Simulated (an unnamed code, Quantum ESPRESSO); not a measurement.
# Sc2CCl2 MXene, 1 layer in an electric field, part 6 of 7

Aim: how Sc2CCl2 MXene, 1 layer screens a field along its normal, and what the field does to its bands.

Quantum ESPRESSO 7.5; plane-wave DFT, PBE, GBRV ultrasoft pseudopotentials; geometry and cross-check by the unnamed code with PAW datasets.

So far. Step 14 (Density by pp.x): The density integrates to 40.000 electrons, as the 40 of the input ask. Step 19 (The same in the unnamed code: field 0.1 V/Å): At 0.1 V/Å the unnamed code's dipole is 0.0389 e Å against 0.0389 from pw.x.

## (22) SCF with pw.x, with eopreg = 0.01

A sensitivity test on the input.

Level of this step: plane-wave DFT, PBE, GBRV ultrasoft pseudopotentials (Quantum ESPRESSO 7.5).

Contents of f1.w0.in:

```
&control
  prefix = 'f1.w0'
  outdir = './out'
  pseudo_dir = './pseudo'
  calculation = 'scf'
  tprnfor = .true.
  tefield = .true.
  dipfield = .true.
/
&system
  ibrav = 0
  nat = 5
  ntyp = 3
  ecutwfc = 40
  ecutrho = 200
  occupations = 'smearing'
  smearing = 'fd'
  degauss = 0.004
  edir = 3
  emaxpos = 0.97
  eopreg = 0.01
  eamp = 0.00194469
/
&electrons
  conv_thr = 1e-09
  mixing_beta = 0.4
  electron_maxstep = 120
  mixing_mode = 'plain'
/
ATOMIC_SPECIES
  Cl  35.4500  cl_pbe_v1.4.uspp.F.UPF
  Sc  44.9559  sc_pbe_v1.uspp.F.UPF
  C   12.0110  c_pbe_v1.2.uspp.F.UPF
CELL_PARAMETERS angstrom
  3.44543660479831 0.00000000000000 0.00000000000000
  -1.72271830239915 2.98383562688414 -0.00000000000000
  0.00000000000000 -0.00000000000000 23.02912625740000
ATOMIC_POSITIONS crystal
  Cl  0.333333333333 0.666666666667 0.374023181471
  Sc  0.666666666667 0.333333333333 0.446591237779
  C   -0.000000000000 0.000000000000 0.499999845465
  Sc  0.333333333333 0.666666666667 0.553408711050
  Cl  0.666666666667 0.333333333333 0.625977024234
K_POINTS automatic
  12 12 1 0 0 0
```

Command:

```sh
> OMP_NUM_THREADS=1 mpirun -n 4 pw.x -nk 4 -in f1.w0.in > f1.w0.out
```

Output:

```text
[banner, memory and clock lines left out]
Program PWSCF v.7.5 starts
[citation notice left out]

[...]
bravais-lattice index     =            0
     lattice parameter (alat)  =       6.5109  a.u.
     unit-cell volume          =    1597.6926 (a.u.)^3
     number of atoms/cell      =            5
     number of atomic types    =            3
     number of electrons       =        40.00
     number of Kohn-Sham states=           24
     kinetic-energy cutoff     =      40.0000  Ry
     charge density cutoff     =     200.0000  Ry
     scf convergence threshold =      1.0E-09
     mixing beta               =       0.4000
     number of iterations used =            8  plain     mixing
     Exchange-correlation= SLA  PW   PBE  PBE
                           (   1   4   3   4   0   0   0)

[...]
PseudoPot. # 1 for Cl read from file:
     ./pseudo/cl_pbe_v1.4.uspp.F.UPF
     Pseudo is Ultrasoft + core correction, Zval =  7.0
     Generated by new atomic code, or converted to UPF format
     Using radial grid of  909 points,  6 beta functions with:
                l(1) =   0
                l(2) =   0
                l(3) =   1
                l(4) =   1
                l(5) =   2
                l(6) =   2
     Q(r) pseudized with  8 coefficients,  rinner =    1.300   1.300   1.300
                                                       1.300   1.300

     PseudoPot. # 2 for Sc read from file:
     ./pseudo/sc_pbe_v1.uspp.F.UPF
     Pseudo is Ultrasoft + core correction, Zval = 11.0
     Generated by new atomic code, or converted to UPF format
     Using radial grid of  849 points,  6 beta functions with:
                l(1) =   0
                l(2) =   0
                l(3) =   1
                l(4) =   1
                l(5) =   2
                l(6) =   2
     Q(r) pseudized with  6 coefficients,  rinner =    1.200   1.200   1.200
                                                       1.200   1.200

     PseudoPot. # 3 for C  read from file:
     ./pseudo/c_pbe_v1.2.uspp.F.UPF
     Pseudo is Ultrasoft + core correction, Zval =  4.0
     Generated by new atomic code, or converted to UPF format
     Using radial grid of  721 points,  4 beta functions with:
                l(1) =   0
                l(2) =   0
                l(3) =   1
                l(4) =   1
     Q(r) pseudized with  8 coefficients,  rinner =    1.100   1.100   1.100

     atomic species   valence    mass     pseudopotential
     Cl                7.00    35.45000     Cl( 1.00)
     Sc               11.00    44.95590     Sc( 1.00)
     C                 4.00    12.01100     C ( 1.00)

     No symmetry found

[...]
number of k points=    74  Fermi-Dirac smearing, width (Ry)=  0.0040
[...]
Dense  grid:    76353 G-vectors     FFT dimensions: (  30,  30, 200)

     Smooth grid:    54481 G-vectors     FFT dimensions: (  27,  27, 180)

     Check: negative core charge=   -0.000002

     Initial potential from superposition of free atoms

     starting charge      39.9951, renormalised to      40.0000

     negative rho (up, down):  3.036E-02 0.000E+00

     Adding external electric field

     Computed dipole along edir(3) :
        Dipole               -0.0000 Ry au,         -0.0000 Debye
        Dipole field         -0.0000 Ry au,

        E field amplitude [Ha a.u.]:  1.9447E-03
        Potential amp.        0.1676 Ry
        Total length         43.0836 bohr

     Starting wfcs are   38 randomized atomic wfcs

     Self-consistent Calculation

     iteration #  1     ecut=    40.00 Ry     beta= 0.40
     Davidson diagonalization with overlap
     ethr =  1.00E-02,  avg # of iterations =  2.0

     negative rho (up, down):  3.047E-02 0.000E+00

     Adding external electric field

     Computed dipole along edir(3) :
        Dipole                0.1459 Ry au,          0.3708 Debye
        Dipole field          0.0011 Ry au,

        E field amplitude [Ha a.u.]:  1.9447E-03
        Potential amp.        0.0687 Ry
        Total length         43.0836 bohr

     total energy              =    -266.82958777 Ry
     estimated scf accuracy    <       1.35982899 Ry

     iteration #  2     ecut=    40.00 Ry     beta= 0.40
[...]
negative rho (up, down):  3.058E-02 0.000E+00

[...]
Dipole               -0.0138 Ry au,         -0.0350 Debye
[...]
E field amplitude [Ha a.u.]:  1.9447E-03
[...]
total energy              =    -267.16898656 Ry
     estimated scf accuracy    <       0.67702088 Ry

     iteration #  3     ecut=    40.00 Ry     beta= 0.40
[...]
negative rho (up, down):  3.057E-02 0.000E+00

[...]
Dipole                0.1026 Ry au,          0.2609 Debye
[...]
E field amplitude [Ha a.u.]:  1.9447E-03
[...]
total energy              =    -267.28591104 Ry
     estimated scf accuracy    <       0.04766750 Ry

     iteration #  4     ecut=    40.00 Ry     beta= 0.40
[...]
negative rho (up, down):  3.045E-02 0.000E+00

[...]
Dipole                0.0586 Ry au,          0.1490 Debye
[...]
E field amplitude [Ha a.u.]:  1.9447E-03
[...]
total energy              =    -267.29208305 Ry
     estimated scf accuracy    <       0.01528985 Ry

     iteration #  5     ecut=    40.00 Ry     beta= 0.40
[...]
negative rho (up, down):  3.025E-02 0.000E+00

[...]
Dipole                0.0778 Ry au,          0.1978 Debye
[...]
E field amplitude [Ha a.u.]:  1.9447E-03
[...]
total energy              =    -267.29364181 Ry
     estimated scf accuracy    <       0.00256010 Ry

     iteration #  6     ecut=    40.00 Ry     beta= 0.40
[...]
negative rho (up, down):  3.013E-02 0.000E+00

[...]
Dipole                0.0725 Ry au,          0.1843 Debye
[...]
E field amplitude [Ha a.u.]:  1.9447E-03
[...]
total energy              =    -267.29397050 Ry
     estimated scf accuracy    <       0.00112425 Ry

[...]
iteration # 13     ecut=    40.00 Ry     beta= 0.40
[...]
negative rho (up, down):  2.996E-02 0.000E+00

[...]
Dipole                0.0735 Ry au,          0.1869 Debye
[...]
E field amplitude [Ha a.u.]:  1.9447E-03
[...]
total energy              =    -267.29419045 Ry
     estimated scf accuracy    <       0.00000003 Ry

     iteration # 14     ecut=    40.00 Ry     beta= 0.40
[...]
negative rho (up, down):  2.996E-02 0.000E+00

[...]
Dipole                0.0735 Ry au,          0.1869 Debye
[...]
E field amplitude [Ha a.u.]:  1.9447E-03
[...]
total energy              =    -267.29419045 Ry
     estimated scf accuracy    <          7.6E-09 Ry

     iteration # 15     ecut=    40.00 Ry     beta= 0.40
[...]
negative rho (up, down):  2.996E-02 0.000E+00

[...]
Dipole                0.0735 Ry au,          0.1869 Debye
[...]
E field amplitude [Ha a.u.]:  1.9447E-03
[...]
total energy              =    -267.29419045 Ry
     estimated scf accuracy    <          1.1E-09 Ry

     iteration # 16     ecut=    40.00 Ry     beta= 0.40
[...]
negative rho (up, down):  2.996E-02 0.000E+00

[...]
Dipole                0.0736 Ry au,          0.1870 Debye
[...]
E field amplitude [Ha a.u.]:  1.9447E-03
[...]
End of self-consistent calculation

          k = 0.0000 0.0000 0.0000 (  6891 PWs)   bands (ev):

   -49.2696 -49.2229 -28.0629 -27.8031 -27.7998 -27.7998 -27.7563 -27.7563
   -16.3145 -16.2375  -9.5934  -5.3431  -4.4676  -3.2725  -3.2725  -3.0887
    -3.0887  -1.7193  -0.8363  -0.8363   1.6373   1.6373   1.9284   3.1881

          k = 0.0000 0.0962 0.0000 (  6911 PWs)   bands (ev):

   -49.2674 -49.2221 -28.0572 -27.8339 -27.8052 -27.7858 -27.7691 -27.7575
   -16.2798 -16.2039  -9.5402  -5.2692  -4.5147  -3.3980  -3.3259  -3.2911
    -3.1270  -1.6773  -1.0632  -0.8928   1.5150   1.7488   1.9913   2.9275

[...]
the Fermi energy is    -0.3840 ev

!    total energy              =    -267.29419045 Ry
     estimated scf accuracy    <          4.1E-10 Ry
     smearing contrib. (-TS)   =      -0.00000135 Ry
     internal energy E=F+TS    =    -267.29418910 Ry

     The total energy is F=E-TS. E is the sum of the following terms:
     one-electron contribution =   -2011.20626670 Ry
     hartree contribution      =    1007.08427847 Ry
     xc contribution           =     -49.31408912 Ry
     ewald contribution        =     786.14213183 Ry
     electric field correction =      -0.00024357 Ry

     convergence has been achieved in  16 iterations

     negative rho (up, down):  2.996E-02 0.000E+00

     Forces acting on atoms (cartesian axes, Ry/au):

     atom    1 type  1   force =     0.00000007    0.00000008   -0.00079268
     atom    2 type  2   force =     0.00000001   -0.00000002    0.00149362
     atom    3 type  3   force =     0.00000001    0.00000000   -0.00141650
     atom    4 type  2   force =    -0.00000006   -0.00000001    0.00165600
     atom    5 type  1   force =    -0.00000004   -0.00000005   -0.00094043

     Total force =     0.002914     Total SCF correction =     0.000070

[...]
```

Beside the run it was changed from:

```tsv
quantity	this run	unchanged run	difference
dipole along the normal (e·Å)	0.03893	0.03889	4.2e-5
free energy (eV)	-3636.723	-3636.723	0
SCF iterations	16	10
```

The free energy moves by +0 meV an atom.

This run starts from superposed atoms, the unchanged one from a saved density, so their iteration counts don't compare.

The physical values in this table move by up to 0.11 %.

(Continued in part 7 of 7.)

[Logs are printed without paths, hosts, clocks, repeated set-up lines and the standing remarks that a program may print on its own settings, such as how far it seeks lower states.]

[Hosts, paths, dates, database ids (printed as entryN), source tags and the programs' standing remarks are cut or masked in the printed files.]

[Maps of the electrostatic potential energy from the unnamed code leave out the sawtooth potential of an applied field or a dipole correction, so their vacuum need not be flat; planar profiles and work functions include it.]
